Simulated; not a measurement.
# Simulated STM of honeycomb BAs on Ag(111), part 2 of 3

What would an STM show on honeycomb BAs on Ag(111) at several biases?

Plane-wave DFT, PBE-D3(BJ), built-in PAW (the session's first sound run).

So far. Step 2 (Relaxation): The work function of the upper face is 4.16 eV.

**3. Band densities for the images**

This step: plane-wave DFT, PBE-D3(BJ), built-in PAW; Tersoff-Hamann images.

In the Tersoff-Hamann model the current follows the density of the states between the Fermi level and the bias, at the tip's place. That density is a faint tail, so the mesh is dense, empty bands are added and converged tightly, and narrow windows give the spectrum.

The input, input.yaml:

```yaml
crystal:
  lattice:
    - [5.8716522377, 0.0, 0.0]
    - [-2.9358261188, 5.085, 0.0]
    - [0.0, 0.0, 27.084087803]
  atoms:
    - { symbol: Ag, position: [0.0, 0.0, 0.3138374112] }
    - { symbol: Ag, position: [0.0, 0.5, 0.3138374112] }
    - { symbol: Ag, position: [0.5, 0.0, 0.3138374112] }
    - { symbol: Ag, position: [0.5, 0.5, 0.3138374112] }
    - { symbol: Ag, position: [0.3333333333, 0.1666666667, 0.4010237554] }
    - { symbol: Ag, position: [0.3333333333, 0.6666666667, 0.4010237554] }
    - { symbol: Ag, position: [0.8333333333, 0.1666666667, 0.4010237554] }
    - { symbol: Ag, position: [0.8333333333, 0.6666666667, 0.4010237554] }
    - { symbol: Ag, position: [0.1684263512, 0.3382965968, 0.486517984] }
    - { symbol: Ag, position: [0.1666666667, 0.8333333333, 0.4853609959] }
    - { symbol: Ag, position: [0.6617034032, 0.3301297543, 0.486517984] }
    - { symbol: Ag, position: [0.6698702457, 0.8315736488, 0.486517984] }
    - { symbol: Ag, position: [0.0123130128, 0.0118763799, 0.5708101541] }
    - { symbol: Ag, position: [-0.0118763799, 0.5004366329, 0.5708101541] }
    - { symbol: Ag, position: [0.4995633671, -0.0123130128, 0.5708101541] }
    - { symbol: Ag, position: [0.5, 0.5, 0.5746193129] }
    - { symbol: As, position: [0.5, 0.5, 0.677900533] }
    - { symbol: As, position: [0.8333333333, 0.1666666667, 0.6643255375] }
    - { symbol: As, position: [0.1666666667, 0.8333333333, 0.6639283593] }
    - { symbol: B, position: [0.5003160254, 0.8242178001, 0.6509082987] }
    - { symbol: B, position: [0.8239017747, 0.4996839746, 0.6509082987] }
    - { symbol: B, position: [0.1757821999, 0.1760982253, 0.6509082987] }
kpoints:
  mp_grid: { grid: [12, 12, 1] }
hamiltonian:
  xc: pbe
  dispersion: d3bj
scf:
  occupations: { method: fermi_dirac, width: 0.05 }
  convergence: { dr2_threshold: 1.0e-09 }
  n_extra_bands: 41
efield:
  axis: 3
  dipole_correction: true
  ramp_position: 0.97
  ramp_width: 0.06
output:
  band_densities:
    - { e_range: [-0.3, 0] }
    - { e_range: [-1.0, 0] }
    - { e_range: [-2.0, 0] }
    - { e_range: [0, 0.3] }
    - { e_range: [0, 1.0] }
    - { e_range: [0, 2.0] }
    - { e_range: [-2.0, -1.8] }
    - { e_range: [-1.8, -1.6] }
    - { e_range: [-1.6, -1.4] }
    - { e_range: [-1.4, -1.2] }
    - { e_range: [-1.2, -1.0] }
    - { e_range: [-1.0, -0.8] }
    - { e_range: [-0.8, -0.6] }
    - { e_range: [-0.6, -0.4] }
    - { e_range: [-0.4, -0.2] }
    - { e_range: [-0.2, 0.0] }
    - { e_range: [0.0, 0.2] }
    - { e_range: [0.2, 0.4] }
    - { e_range: [0.4, 0.6] }
    - { e_range: [0.6, 0.8] }
    - { e_range: [0.8, 1.0] }
    - { e_range: [1.0, 1.2] }
    - { e_range: [1.2, 1.4] }
    - { e_range: [1.4, 1.6] }
    - { e_range: [1.6, 1.8] }
    - { e_range: [1.8, 2.0] }
  band_residual_tolerance: 0.0001
  dos: { projected: true, e_range: [-5, 4] }
  write_potential: true
  write_density: true
  volumetric_format: npy
```

Launch:

```sh
> dft run input.yaml --threads 4 --pin off --max-ram 12288MiB --backend cpu --events-out ev --progress --plain --runs-dir out
```

Numbers of over 12 decimals in the logs are rounded to 6 here.

What it wrote:

```text
[...]
Crystal: 22 atoms, lattice volume = 808.659 Å³
Basis set: ecut = 420 eV, 15727 PW (Γ)
Bands: 220, of which v1, the nominal top of the filled ones, is band 179 counted from 1 (178 counted from 0)
Symmetry: 3 space group operations
[...]
k-points: 26 of 144 (time reversal used)
[...]
SCF iter   1: F=—  HF=-136489.968007 eV  |F-HF|=—  |Δ(HF+E_count)|=         —  Δρ=1.82e-3  dr2=1.29e-1  ethr=1.77e-3  p=0.001 e·Å  D=3.12e-4 V/Å  ΔV_dip=-0.01 eV  dr2_dipole=6.29e-2  V_vac-E_F(+/−)=4.25/4.26 eV  ⟨swp⟩=6.0  Hψ=22356  notcnv=0  defer=453
[...]
SCF iter  10: F=-136489.983724 eV  HF=-136489.983724 eV  |F-HF|=5.82e-11  |Δ(HF+E_count)|=   4.34e-9  Δρ=2.93e-7  dr2=8.58e-10  ethr=1.00e-12  p=0.041 e·Å  D=9.28e-3 V/Å  ΔV_dip=-0.25 eV  dr2_dipole=5.82e-12  V_vac-E_F(+/−)=4.16/4.41 eV  ⟨swp⟩=19.8  Hψ=28536  notcnv=0
SCF 1 converged in 10 iterations: F = -136489.983724 eV  dr2 = 8.58e-10
[...]
WARN: The output density's exchange-correlation potential varies sharply where the density is thin. Do not read a vacuum level from v_tot or v_xc, or from such a field of the output density. On a cell that repeats whose density bears no net charge and no dipole along the vacuum's axis use v_es (v_loc + v_h of the components); under efield.dipole_correction with no amplitude use v_es + v_field, which holds any externa [...]
SCF converged after 10 iterations
Free energy (F): -136489.983724 eV
[...]
Internal energy: -136489.923436 eV  (E = F + TS)
E sigma→0 (E₀):  -136489.953580 eV
Entropy (-TS):   -0.060288 eV (-2.740 meV/atom)
Fermi energy:    4.643844 eV
Dipole field:    D = 0.009277 V/Å  (p = 0.041459 e·Å, saw-weighted, corrected)
Work function:   Φ+ = 4.1569 eV   Φ− = 4.4082 eV
[...]
--- Band table (eV; the first three rows and the last of 26) ---
  k-point 0: bands = [... 175 lower, 3.8070, 4.3569, 4.8022, 4.8315, 4.8315, 5.5542, 5.5542, 5.5646, ... 37 higher]
  k-point 1: bands = [... 175 lower, 3.8536, 4.3357, 4.4406, 4.7100, 4.7629, 5.1956, 5.5060, 5.5294, ... 37 higher]
  k-point 2: bands = [... 175 lower, 3.8325, 4.0107, 4.4899, 4.6112, 4.6392, 4.7664, 5.4360, 5.5271, ... 37 higher]
  k-point 25: bands = [... 175 lower, 2.7480, 2.7503, 4.1407, 4.4416, 4.4474, 5.5170, 6.0164, 6.0330, ... 37 higher]
--- Band densities, each state counted as filled ---
  window                                       electrons  max residual (eV)  cut levels
  e_range: [-0.3, 0]                            1.777778             1.1e-6           0
  e_range: [-1, 0]                              5.250000             1.1e-6           0
  e_range: [-2, 0]                             10.652778             1.2e-6           0
  e_range: [0, 0.3]                             2.125000             2.6e-5           0
  e_range: [0, 1]                               5.861111             4.7e-5           0
  e_range: [0, 2]                              11.805556             4.7e-5           0
  e_range: [-2, -1.8]                           1.763889             1.2e-6           0
  e_range: [-1.8, -1.6]                         0.916667             1.1e-6           0
  e_range: [-1.6, -1.4]                         0.805556             1.1e-6           0
  e_range: [-1.4, -1.2]                         0.833333             1.1e-6           0
  e_range: [-1.2, -1]                           1.083333             1.1e-6           0
  e_range: [-1, -0.8]                           1.069444             1.0e-6           0
  e_range: [-0.8, -0.6]                         1.083333             1.0e-6           0
  e_range: [-0.6, -0.4]                         1.069444             1.1e-6           0
  e_range: [-0.4, -0.2]                         0.916667             1.1e-6           0
  e_range: [-0.2, 0]                            1.111111             1.1e-6           0
  e_range: [0, 0.2]                             1.625000             2.6e-5           0
  e_range: [0.2, 0.4]                           0.833333             2.6e-5           0
  e_range: [0.4, 0.6]                           1.125000             4.0e-5           0
  e_range: [0.6, 0.8]                           0.583333             4.7e-5           0
  e_range: [0.8, 1]                             1.694444             4.6e-5           0
  e_range: [1, 1.2]                             1.208333             2.7e-5           0
  e_range: [1.2, 1.4]                           1.138889             2.9e-5           0
  e_range: [1.4, 1.6]                           1.597222             3.4e-5           0
  e_range: [1.6, 1.8]                           1.500000             2.2e-5           0
  e_range: [1.8, 2]                             0.500000             2.0e-5           0
```

Wall time 2.3 min (4 threads of Intel Xeon Platinum 8488C (Sapphire Rapids), shared host); peak memory 6.6 GiB.

Numbers from this step:

```yaml
energy_at_zero_smearing: -136489.9536 eV
work_function_upper_face: 4.157 eV
work_function_lower_face: 4.408 eV
dipole_along_the_normal: 0.04146 e·Å
decay_constant_at_minus_0p3_v: 1.155 Å⁻¹
decay_constant_at_minus_1_v: 1.213 Å⁻¹
decay_constant_at_minus_2_v: 1.256 Å⁻¹
decay_constant_at_plus_0p3_v: 1.145 Å⁻¹
decay_constant_at_plus_1_v: 1.056 Å⁻¹
decay_constant_at_plus_2_v: 0.8303 Å⁻¹
step_between_the_vacuum_levels: -0.2513 eV
```

Tip height over the top atom over a1 and a2. Constant current at the density 4.603e-06 e/Å^3, sample bias +0.3 V.

Ten even steps from '_' (3.79 Å) to '@' (4.31 Å):
```
____..::::::::..________....::::::....__
....::::::::::..________..::::::::::....
..::::----::::..____..::::--------::....
::::::--::::::......::--========----::::
::::::::::::::::::--==++****++++==--::::
::::::::::::::--==++**######**++==--::::
........::::--==**##%%%%%%%%##**==--::..
____....::--==**##%%@@@@@@%%##**==::..__
____....--==++##%%@@@@@@@@%%##++--..____
____..::--++**%%@@@@@@@@@@%%**==::..____
__..::--==++##%%@@@@@@@@%%##++--::______
....::--==**##%%@@@@@@%%##**==::........
::::::--==**##%%%%%%%%##**==--::......::
::::::--==++**######**++==--::::::::::::
::::::::--==++****++++==--::::::::----::
::....::::--========----::::::::------::
....__....::--------::::..::::--------::
..______..::::::::........::::------::..
________..::::::....____....::::::::::..
______..::::::....______....::::::::..__
```
Columns: a1 from 0 to 0.95; rows upwards: a2 from 0 to 0.95.

Tip height over the top atom over a1 and a2. Constant current at the density 2.074e-04 e/Å^3, sample bias +2 V.

Values in Å, 12 rows by 16 columns, each cell a mean:
```
3.97 3.98 3.99 3.99 3.99 3.99 3.97 3.96 3.96 3.97 3.98 3.99 3.99 3.98 3.98 3.97
3.98 3.99 4.00 4.00 3.99 3.98 3.97 3.97 3.97 3.98 3.99 4.00 3.99 3.99 3.98 3.98
3.99 3.99 4.00 4.00 3.99 3.98 3.98 3.98 4.00 4.01 4.02 4.02 4.01 3.99 3.99 3.98
3.98 3.99 3.99 3.99 3.98 3.99 4.00 4.02 4.04 4.05 4.05 4.04 4.02 4.00 3.99 3.98
3.97 3.97 3.98 3.98 3.99 4.01 4.04 4.06 4.08 4.08 4.07 4.05 4.02 3.99 3.98 3.97
3.96 3.97 3.98 3.99 4.01 4.04 4.06 4.08 4.09 4.09 4.07 4.04 4.00 3.98 3.97 3.96
3.97 3.98 3.99 4.00 4.03 4.05 4.07 4.09 4.08 4.07 4.04 4.01 3.99 3.97 3.97 3.97
3.99 3.99 3.99 4.00 4.02 4.04 4.06 4.06 4.05 4.04 4.01 4.00 3.98 3.98 3.99 3.99
3.99 3.99 3.99 3.99 4.01 4.02 4.03 4.03 4.02 4.00 3.99 3.99 3.99 4.00 4.00 4.00
3.99 3.98 3.97 3.98 3.99 4.00 4.00 4.00 3.99 3.98 3.99 3.99 4.01 4.01 4.01 4.00
3.97 3.96 3.96 3.97 3.98 3.98 3.98 3.98 3.97 3.98 3.98 4.00 4.01 4.01 4.00 3.99
3.96 3.96 3.97 3.98 3.99 3.98 3.98 3.97 3.97 3.97 3.98 3.99 4.00 4.00 3.99 3.97
```
Columns: a1 from 0 to 0.95; rows upwards: a2 from 0 to 0.95.

Tip height over the top atom over a1 and a2. Constant current at the density 4.414e-06 e/Å^3, sample bias -0.3 V.

Ten even steps from '0' (3.77 Å) to '9' (4.36 Å):
```
00000000000001111100
00000000000112222110
00000000011233333211
00000001123445543321
00000012345666654321
00000123466777765321
00001235678888765321
00012356789998764310
00013467899998764210
00123578999998653100
00134678999987642100
01235678999876431000
01235678888765321000
11234667777653211000
11234566665432110001
11123445543321111110
00112333332110001100
00011222211000001000
00001111100000001000
00000000000000111000
```
Columns: a1 from 0 to 0.95; rows upwards: a2 from 0 to 0.95.

Tip height over the top atom over a1 and a2. Constant current at the density 5.684e-04 e/Å^3, sample bias -2 V.

Ten even steps from '0' (2.08 Å) to '9' (3.01 Å):
```
01233332100012221100
12344332100011211000
23344432100122221001
23444321112344432111
23433221234566543212
23332212456777654212
22221124678888764211
11111246789998764211
00001357899998753100
00002468999998642000
00013578999987531000
11124678999876421111
21124678888764212222
32224567776542223333
32123456654321233443
32112344432111334443
21001222210012344443
10001111100012344432
00011221100012333321
00122222100012333210
```
Columns: a1 from 0 to 0.95; rows upwards: a2 from 0 to 0.95.

Density over a1 and a2. Constant height 4 Å over the top atom, sample bias +1 V.

Ten even steps from '_' (1.66 × 1e-5 e/Å³) to '@' (4.29 × 1e-5 e/Å³):
```
________________________________________
__________________________........______
______________________......::......____
__________________....::::----::::....__
______________....::----======--::....__
____________....::--==++++++++==--::..__
__________..::--==++**####**++==--....__
________....--==++##%%%%%%##++==::..____
________..::==++##%%@@@@%%##++--::..____
______..::--++**%%@@@@@@%%**==--..______
______..::==++##%%@@@@%%##++--::..______
____....--==++##%%%%%%##++==::..________
____..::--==++**####**++==--....________
____....::--==++++++++==--::..__________
____....::----======--::....____________
______....::::----::::....______________
________......::......__________________
__________........______________________
________________________________________
________________________________________
```
Columns: a1 from 0 to 0.95; rows upwards: a2 from 0 to 0.95.

Local density of states 4 A over the top atom against energy, zero at the Fermi level; values in e/(Å³ eV):

| energy (eV) | mean over the cell | over As (atom 17) | over B (atom 20) |
| --- | --- | --- | --- |
| -1.90 | 4.7e-6 | 1.4e-5 | 3.9e-6 |
| -1.70 | 3.8e-6 | 9.2e-6 | 3.2e-6 |
| -1.50 | 4.5e-6 | 1.5e-5 | 3.8e-6 |
| -1.30 | 3.9e-6 | 7.6e-6 | 3.4e-6 |
| -1.10 | 6.3e-6 | 1.9e-5 | 5.5e-6 |
| -0.90 | 5.1e-6 | 1.4e-5 | 4.2e-6 |
| -0.70 | 7.6e-6 | 2.1e-5 | 6.3e-6 |
| -0.50 | 5.7e-6 | 1.5e-5 | 4.5e-6 |
| -0.30 | 8.6e-6 | 1.9e-5 | 7.4e-6 |
| -0.10 | 1.5e-5 | 4.1e-5 | 1.3e-5 |
| 0.10 | 1.8e-5 | 4.0e-5 | 1.5e-5 |
| 0.30 | 8.2e-6 | 1.2e-5 | 6.6e-6 |
| 0.50 | 1.7e-5 | 2.2e-5 | 1.6e-5 |
| 0.70 | 1.8e-5 | 2.0e-5 | 1.7e-5 |
| 0.90 | 5.0e-5 | 1.2e-4 | 4.5e-5 |
| 1.10 | 3.6e-5 | 5.0e-5 | 3.1e-5 |
| 1.30 | 2.0e-5 | 1.0e-5 | 1.7e-5 |
| 1.50 | 2.5e-4 | 2.6e-4 | 2.4e-4 |
| 1.70 | 3.1e-4 | 3.4e-4 | 3.0e-4 |
| 1.90 | 3.1e-4 | 3.6e-4 | 3.0e-4 |

States from -1 to 0 eV. Planar mean of the window's density against height over the top atom:

| height over the top atom (Å) | planar mean of the window's density (e/Å³) |
| --- | --- |
| 1.50 | 0.00339 |
| 1.75 | 0.00191 |
| 2.00 | 0.00106 |
| 2.25 | 5.8e-4 |
| 2.50 | 3.2e-4 |
| 2.75 | 1.7e-4 |
| 3.00 | 9.5e-5 |
| 3.25 | 5.2e-5 |
| 3.50 | 2.8e-5 |
| 3.75 | 1.5e-5 |
| 4.00 | 8.3e-6 |
| 4.25 | 4.5e-6 |
| 4.50 | 2.5e-6 |
| 4.75 | 1.4e-6 |
| 5.00 | 7.4e-7 |
| 5.25 | 4.1e-7 |
| 5.50 | 2.3e-7 |
| 5.75 | 1.2e-7 |
| 6.00 | 6.9e-8 |
| 6.25 | 3.8e-8 |
| 6.50 | 2.1e-8 |
| 6.75 | 1.2e-8 |
| 7.00 | 6.2e-9 |

Projected DOS per atom over height of the atomic layer and energy from the Fermi level. Layers: Ag4 Ag4 Ag4 Ag4 B3As2 As from below.

Ten even steps from '_' (0.05 states/eV) to '@' (4.65 states/eV), each cell a mean:
```
____________
____________
____________
____________
________..__
____________
____________
____________
____________
____________
____________
____________
____________
____________
__________..
__________..
::::....__..
%%%%##--____
@@++##++__..
##==****____
%%##****__..
++**####____
```
Columns: height of the atomic layer (Å) from 8.5 to 18.4 (not evenly spaced); rows upwards: energy from the Fermi level (eV) from -4.97 to 3.92.

Band density in the ca plane at fractional y = 0.500, with atoms of Ag and As and B within 0.2 Å of it.

Ten even steps from '0' (-0.73 × 1e-2 Å⁻³) to '9' (3.61 × 1e-2 Å⁻³), each cell a mean:
```
64222222222222222358632322222211111111111111
22222222222222222224323542432211111111111111
22222222222222222222224653542211111111111111
22222222222222222222223554432211111111111111
22222222222222222222222333322222111111111111
22222222222222222222222223223432211111111111
32222222222222222335432223225753211111111111
64222222222222223579852123204973211111111111
53222222222222222457642123215963211111111111
22222222222222222233221122225542211111111111
22222222222222222222221122112322111111111111
22222222222222222222222111111221111111111111
22222222222222222222222111111111111111111111
22222222222222222222222111111111111111111111
43222222222222222333222211111111111111111111
85222222222222223467432221122111111111111111
```
Columns run along c (16.0 Å, from fractional 0.32 to 0.91 of the cell), rows up along a (5.9 Å). Atoms in or near the plane, at fractional coordinates: Ag at (0.57, 0.99), Ag at (0.57, 0.50), As at (0.68, 0.50), B at (0.65, 0.82).

Band density in the ca plane at fractional y = 0.500, with atoms of Ag and As and B within 0.2 Å of it.

Ten even steps from '0' (-0.02 Å⁻³) to '9' (0.12 Å⁻³), each cell a mean:
```
63222222222222222259722221222111111111111111
32222222222222222223323432332111111111111111
22222222222222222222224653432111111111111111
22222222222222222222233553322111111111111111
22222222222222222222223333222221111111111111
22222222222222222222222222223322111111111111
42222222222222222334421122224642111111111111
74212222222222122468751123103853211111111111
63222222222222222456531122214753211111111111
22222222222222222222221122124432111111111111
22222222222222222222221111112221111111111111
22222222222222222222221111111111111111111111
22222222222222222222221111111111111111111111
22222222222222222222221111111111111111111111
42222222222222222333221111111111111111111111
74212222222222222479421111111111111111111111
```
Columns run along c (16.0 Å, from fractional 0.32 to 0.91 of the cell), rows up along a (5.9 Å). Atoms in or near the plane, at fractional coordinates: Ag at (0.57, 0.99), Ag at (0.57, 0.50), As at (0.68, 0.50), B at (0.65, 0.82).

Band density in the ca plane at fractional y = 0.500, with atoms of Ag and As and B within 0.2 Å of it.

Ten even steps from '0' (-0.05 Å⁻³) to '9' (0.27 Å⁻³), each cell a mean:
```
53222222222222222268622222222111111111111111
32222222222222222233222332322111111111111111
22222222222222222222223442322111111111111111
22222222222222222222222444322111111111111111
22222222222222222222222344322221111111111111
22222222222222222222222233223322111111111111
42222222222222222335431233224642111111111111
74211222222222223579951233203753211111111111
53212222222222222467641223214642211111111111
32222222222222222233221222224432111111111111
22222222222222222222211122122221111111111111
22222222222222222222211111111111111111111111
22222222222222222222211111111111111111111111
22222222222222222222211111111111111111111111
42222222222222222233221111111111111111111111
74222222222222222368521111111111111111111111
```
Columns run along c (16.0 Å, from fractional 0.32 to 0.91 of the cell), rows up along a (5.9 Å). Atoms in or near the plane, at fractional coordinates: Ag at (0.57, 0.99), Ag at (0.57, 0.50), As at (0.68, 0.50), B at (0.65, 0.82).

By hand: a state at energy E under a flat barrier decays with κ = 0.512 √(barrier in eV) Å⁻¹. For the window at +0.3 V the mean barrier is 4.16 − (+0.15) = 4.01 eV, so κ = 1.03 Å⁻¹ for states at the zone centre; the fit gives 1.15 Å⁻¹. It is larger, as for states with momentum along the surface, which decay faster.

Over the biases and setpoints the corrugation runs from 0.14 to 0.98 Å.

[end of part 2 of 3]

[Logs are printed without paths, hosts, clocks, repeated set-up lines and the standing remarks that a program may print on its own settings, such as how far it seeks lower states.]

[Hosts, paths, dates, database ids (printed as entryN), source tags and the programs' standing remarks are cut or masked in the printed files.]
